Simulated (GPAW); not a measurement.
Records of electronic-structure calculations.

```json
{"subject": "Cutoff, mesh and smearing for O/Mg(0001)", "lattice_ang": [[3.21, 0.0, 0.0], [1.605, 2.7799, 0.0], [0.0, 0.0, 22.8737]], "atoms": [["Mg", 0.6667, 0.6667, 0.306], ["Mg", 0.0, 0.0, 0.42], ["Mg", 0.6667, 0.6667, 0.5314], ["Mg", 1.0, 1.0, 0.6738], ["O", 0.3333, 0.3333, 0.6751]], "method": "GPAW, PAW setups; slab in vacuum (and 1 further level or step)", "program": "GPAW 26.7.0", "settings_of_one_run": "mode pw, cutoff 500 eV, PBE, k mesh (11, 11), fermi-dirac smearing, smearing width 0.1 eV, nbands 140, dipole on, probe 4.8 Å", "cost": "11 runs, 18 min in all on 1 thread of Intel Xeon 6975P-C (Granite Rapids), shared host (the runs of this entry)", "notes": "The in-plane lattice was kept as typed, which isn’t the functional’s own and leaves some strain; spin-orbit coupling and temperature are left out.", "results": {"work_function_upper_and_lower_face": "3.466 and 3.770 eV", "dipole_along_the_normal": "0.0156 e Å"}}
```

[Logs are printed without paths, hosts, clocks, repeated set-up lines and the standing remarks that a program may print on its own settings, such as how far it seeks lower states.]

[Hosts, paths, dates, database ids (printed as entryN), source tags and the programs' standing remarks are cut or masked in the printed files.]
